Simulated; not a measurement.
# Simulated STM of Pb(533), part 2 of 2

Wanted: filled- and empty-state images of Pb(533).

Plane-wave DFT, PBE-D3(BJ), built-in PAW (the session's first sound run).

So far, work function, upper face (eV): step 2 (relaxation) 3.76; step 3 (images and spectra) 3.80.

## Step 4: Another functional: hamiltonian.xc = "lda"

This step: plane-wave DFT, LDA, built-in PAW; Tersoff-Hamann images, but for the change named below.

The geometry is kept and the functional is LDA; other changes against the main runs: but for the change named below files and no dispersion term, which doesn't act on the electrons.

File input.yaml:

```yaml
crystal:
  lattice:
    - [3.50017857, -8.0e-10, 0.0]
    - [-1.7500892825, 11.4761028904, 0.0]
    - [0.0, 0.0, 24.5486792315]
  atoms:
    - { symbol: Pb, position: [0.11627907, 0.23255814, 0.3462508072] }
    - { symbol: Pb, position: [0.488372095, 0.97674419, 0.3770006458] }
    - { symbol: Pb, position: [0.860465115, 0.72093023, 0.4077504843] }
    - { symbol: Pb, position: [0.2290404239, 0.4624856642, 0.4357074085] }
    - { symbol: Pb, position: [0.6006035298, 0.2075880147, 0.4676810076] }
    - { symbol: Pb, position: [0.9737013555, 0.9492921193, 0.4984808469] }
    - { symbol: Pb, position: [0.3463680033, 0.6898023695, 0.5276049409] }
    - { symbol: Pb, position: [0.7221491795, 0.4344628304, 0.5599723329] }
    - { symbol: Pb, position: [0.0882822543, 0.1736135143, 0.5885388251] }
    - { symbol: Pb, position: [0.4581787741, 0.9193743519, 0.6212636525] }
    - { symbol: Pb, position: [0.8343985046, 0.6736252219, 0.6445537337] }
kpoints:
  mp_grid: { grid: [18, 6, 1] }
hamiltonian:
  xc: lda
scf:
  occupations: { method: fermi_dirac, width: 0.05 }
  convergence: { dr2_threshold: 1.0e-09 }
  n_extra_bands: 23
efield:
  axis: 3
  dipole_correction: true
  ramp_position: 0.97
  ramp_width: 0.06
output:
  band_densities: [{ e_range: [-0.7, 0] }, { e_range: [0, 0.7] }]
  write_potential: true
  write_density: true
  volumetric_format: npy
```

The run is started by

```bash
> dft run input.yaml --threads 4 --pin off --max-ram 6144MiB --backend cpu --events-out ev --progress --plain --runs-dir out
```

Run time: 91 s. Hardware: 4 threads of Intel Xeon 6975P-C (Granite Rapids), shared host; peak memory 4.5 GiB; 6 min of CPU time.

This step gave:

```
energy at zero smearing        : -127623.1738 eV
work function, upper face      : 4.108 eV
work function, lower face      : 4.080 eV
dipole along the normal        : -0.006160 e·Å
decay constant at -0.7 V       : 1.106 Å⁻¹
decay constant at +0.7 V       : 1.032 Å⁻¹
step between the vacuum levels : 0.02775 eV
```

Tip height over the top atom over a1 and a2. Constant current at the density 6.624e-05 e/Å^3, sample bias -0.7 V.

Ten even steps from '0' (2.29 Å) to '9' (3.93 Å):
```
777777777777777777777777
888888888888888888888888
888888888888888888888888
999999999999999999999999
999999999999999999999999
999999999999999999999999
999999999999999999999999
999999999999999999999999
999999999999999999999999
998888888888889999999999
888877777778888888888888
766666666666677777777777
555555555555555555555555
333333333333333333333333
111111111111111222222111
000000000000000000000000
000000000000000000000000
000000000000000000000000
111111111111111111111111
222222222222222222222222
333333333333222222233333
333333333333333333333333
444444444444444444444444
555555555555555555555555
555555666666666666666555
666666666666666666666666
777777777777777777777777
```
Columns: a1 from 0 to 0.958; rows upwards: a2 from 0 to 0.975.

Tip height over the top atom over a1 and a2. Constant current at the density 8.856e-05 e/Å^3, sample bias +0.7 V.

Ten even steps from '_' (2.40 Å) to '@' (4.06 Å):
```
================================================
================================================
++++++++++++++++++++++++++++++++++++++++++++++++
++++++++++++++++++++++++++++++++++++++++++++++++
************************************************
################################################
%%%%%%%%%%%%%%%%%%%%%%%%%%%%%%%%%%%%%%%%%%%%%%%%
@@@@@@@@@@@@@@@@@@@@@@@@@@@@@@@@@@@@@@@@@@@@@@@@
@@@@@@@@@@@@@@@@@@@@@@@@@@@@@@@@@@@@@@@@@@@@@@@@
@@@@@@@@@@@@@@@@@@@@@@@@@@@@@@@@@@@@@@@@@@@@@@@@
@@@@@@@@@@@@@@@@@@@@@@@@@@@@@@@@@@@@@@@@@@@@@@@@
@@@@@@@@%%%%%%%%%%%%%%@@@@@@@@@@@@@@@@@@@@@@@@@@
%%%%%%%%%%%%%%%%%%%%%%%%%%%%%%%%%%%%%%%%%%%%%%%%
****************************##################**
++++++++++++++++++++++++++++++++++++++++++++++++
------------------------------------------------
................................................
________________________________________________
________________________________________________
________________________________________________
________________________________________________
..................________________________......
................................................
................................................
::::::::::::::::::::::::::::::::::::::::::::::::
::::::::::--------------------------------::::::
--------------------==========------------------
```
Columns: a1 from 0 to 0.958; rows upwards: a2 from 0 to 0.975.

The work function comes to 4.11 eV, +0.31 eV from the first level.

## Step 5: Another functional: hamiltonian.xc = "r2scan"

This step: plane-wave DFT, r2SCAN, built-in PAW; Tersoff-Hamann images, but for the change named below.

The geometry is kept and the functional is r2SCAN; other changes against the main runs: but for the change named below files, cutoff 420 → 500 and no dispersion term, which doesn't act on the electrons.

Changes to input.yaml since step 4:

```diff
@@ -20,3 +20,3 @@
 hamiltonian:
-  xc: lda
+  xc: r2scan
 scf:
```

Elapsed: 3.6 min, on 4 threads; peak memory 5.1 GiB.

This step gave:

- energy at zero smearing: -131127.5436 eV
- work function, upper face: 3.851 eV
- work function, lower face: 3.820 eV
- dipole along the normal: -0.006884 e·Å
- decay constant at -0.7 V: 1.090 Å⁻¹
- decay constant at +0.7 V: 1.026 Å⁻¹
- step between the vacuum levels: 0.03101 eV

Tip height over the top atom over a1 and a2. Constant current at the density 6.195e-05 e/Å^3, sample bias -0.7 V.

Ten even steps from '0' (2.33 Å) to '9' (3.92 Å), each cell a mean:
```
777777888888888888888777777
888888888888888888888888888
999999999999999999999999999
999999999999999999999999999
999999999999999999999999999
999999999999999999999999999
999999999999999999999999999
999888888888888999999999999
877777777777777788888888888
666666666666666666666666666
444444444444444444444444444
111111111111112222222222221
000000000000000000000000000
000000000000000000000000000
000000000000000000000000000
111111111111111111111111111
233333222222222222222222222
444444433333333333333333333
444444444444444444444444444
555555555555555555555555555
666666666666666666666666666
777777777777777777777777777
```
Columns: a1 from 0 to 0.963; rows upwards: a2 from 0 to 0.967.

Tip height over the top atom over a1 and a2. Constant current at the density 6.703e-05 e/Å^3, sample bias +0.7 V.

Values in Å, 12 rows by 16 columns, each cell a mean:
```
3.24 3.25 3.26 3.27 3.28 3.29 3.29 3.30 3.30 3.29 3.29 3.28 3.27 3.26 3.25 3.24
3.50 3.50 3.50 3.50 3.50 3.50 3.50 3.50 3.50 3.50 3.50 3.50 3.50 3.50 3.50 3.50
3.81 3.80 3.79 3.78 3.78 3.77 3.77 3.77 3.78 3.78 3.79 3.80 3.81 3.82 3.82 3.82
3.99 3.98 3.97 3.96 3.95 3.95 3.95 3.95 3.96 3.97 3.98 3.99 4.00 4.00 4.00 4.00
3.95 3.94 3.93 3.93 3.92 3.92 3.92 3.93 3.94 3.95 3.96 3.97 3.97 3.97 3.97 3.96
3.68 3.67 3.66 3.66 3.65 3.66 3.66 3.67 3.68 3.69 3.70 3.71 3.71 3.71 3.70 3.69
3.10 3.09 3.09 3.08 3.08 3.09 3.10 3.11 3.12 3.13 3.14 3.14 3.14 3.14 3.13 3.12
2.61 2.61 2.61 2.61 2.61 2.61 2.61 2.61 2.61 2.62 2.62 2.62 2.62 2.62 2.61 2.61
2.59 2.60 2.60 2.60 2.59 2.59 2.58 2.57 2.56 2.55 2.55 2.55 2.56 2.57 2.57 2.58
2.69 2.69 2.69 2.69 2.68 2.67 2.66 2.66 2.65 2.64 2.64 2.65 2.65 2.66 2.67 2.68
2.77 2.77 2.77 2.77 2.78 2.78 2.78 2.78 2.78 2.78 2.78 2.77 2.77 2.77 2.77 2.77
2.96 2.97 2.97 2.99 3.00 3.01 3.03 3.03 3.04 3.03 3.03 3.01 3.00 2.99 2.97 2.97
```
Columns: a1 from 0 to 0.963; rows upwards: a2 from 0 to 0.967.

The work function comes to 3.85 eV, +0.05 eV from the first level.

## Step 6: The same run with other settings

This step: plane-wave DFT, PBE-D3(BJ), built-in PAW; Tersoff-Hamann images.

A run with a changed input: it repeats the earlier run that gave the images with kpoints.mp_grid.grid from [18, 6, 1] to [5, 2, 1]; its output block differs too.

Changes to input.yaml since step 5:

```diff
@@ -18,5 +18,6 @@
 kpoints:
-  mp_grid: { grid: [18, 6, 1] }
+  mp_grid: { grid: [5, 2, 1] }
 hamiltonian:
-  xc: r2scan
+  xc: pbe
+  dispersion: d3bj
 scf:
```

Wall time 11 s (4 threads); peak memory 2.2 GiB.

```
                                      quantity   this run  earlier run  difference
                work function, upper face (eV)      3.855        3.798       0.057
                work function, lower face (eV)      3.823        3.771       0.052
                 dipole along the normal (e·Å)  -0.007143    -0.005944     -0.0012
                decay constant at -0.7 V (Å⁻¹)      1.057        1.054      0.0035
corrugation at -0.7 V, setpoint from 3.5 Å (Å)      1.611        1.686      -0.075
                decay constant at +0.7 V (Å⁻¹)     0.9995       0.9750       0.024
corrugation at +0.7 V, setpoint from 3.5 Å (Å)      1.460        1.700       -0.24
```

What moves beyond 0.01 in its unit (for the dipole 0.5 % and 5e-5 e·Å, for corrugations under 0.1 Å a tenth of their size): corrugation at +0.7 V, setpoint from 3.5 Å (-0.24 Å), dipole along the normal (-0.0012 e·Å), corrugation at -0.7 V, setpoint from 3.5 Å (-0.0752 Å), work function, upper face (+0.0571 eV) and work function, lower face (+0.0517 eV), among others.

The change shows in the results, which are not taken further.

## Step 7: The same run with other settings

An input spoilt on purpose, to show how the run answers: it repeats the earlier run that gave the images with crystal.lattice to [[6.6143788, -0.0, 0.0], [-3.30718939, 21.68669116, 0.0], [0.0, 0.0, 46.39027986]], and scf.max_iter set to 100; its output block differs too.

The cell differs from the one that the last finished run ended in (a 3.500 → 6.614 Å, b 11.609 → 21.937 Å, c 24.549 → 46.390 Å).

Changes to input.yaml since step 6:

```diff
@@ -2,5 +2,5 @@
   lattice:
-    - [3.50017857, -8.0e-10, 0.0]
-    - [-1.7500892825, 11.4761028904, 0.0]
-    - [0.0, 0.0, 24.5486792315]
+    - [6.6143788, 0.0, 0.0]
+    - [-3.30718939, 21.68669116, 0.0]
+    - [0.0, 0.0, 46.39027986]
   atoms:
@@ -18,3 +18,3 @@
 kpoints:
-  mp_grid: { grid: [5, 2, 1] }
+  mp_grid: { grid: [18, 6, 1] }
 hamiltonian:
@@ -26,2 +26,3 @@
   n_extra_bands: 23
+  max_iter: 100
 efield:
```

Wall time 2.1 s (4 threads); peak memory 0.9 GiB.

The input was rejected at the start.

The fault put into the input: a lattice typed in bohr.

## Step 8: Results

| Quantity | Value |
| --- | --- |
| work function | 3.80 eV |
| filled states, sample bias -0.2 V, setpoint the mean density at 3.5 Å | corrugation 1.7 Å, highest 0.7 Å off the nearest upper atom (Pb) |
| filled states, sample bias -0.7 V, setpoint the mean density at 3.5 Å | corrugation 1.7 Å, highest 0.7 Å off the nearest upper atom (Pb) |
| filled states, sample bias -1.5 V, setpoint the mean density at 3.5 Å | corrugation 1.6 Å, highest over Pb |
| empty states, sample bias +0.2 V, setpoint the mean density at 3.5 Å | corrugation 1.4 Å, highest over Pb |
| empty states, sample bias +0.7 V, setpoint the mean density at 3.5 Å | corrugation 1.7 Å, highest over Pb |
| empty states, sample bias +1.5 V, setpoint the mean density at 3.5 Å | corrugation 1.7 Å, highest over Pb |

The bright spots lie over a point to the side of Pb or, by bias and height, over Pb in the filled states and over Pb in the empty states, with corrugations from 1.4 to 1.7 Å. Between 3 and 5 Å the density falls as exp(−2κz) with κ from 0.95 to 1.08 Å⁻¹, so the current drops by a factor of 6.6 to 8.7 per ångström. On this stepped face the corrugation is mostly the profile of the step. The Tersoff-Hamann model takes an s-wave tip and leaves out forces between tip and sample. The in-plane cell was held at the value typed in, not relaxed. Spin-orbit coupling is left out, which matters for the bands of elements this heavy.

[Logs are printed without paths, hosts, clocks, repeated set-up lines and the standing remarks that a program may print on its own settings, such as how far it seeks lower states.]

[Hosts, paths, dates, database ids (printed as entryN), source tags and the programs' standing remarks are cut or masked in the printed files.]
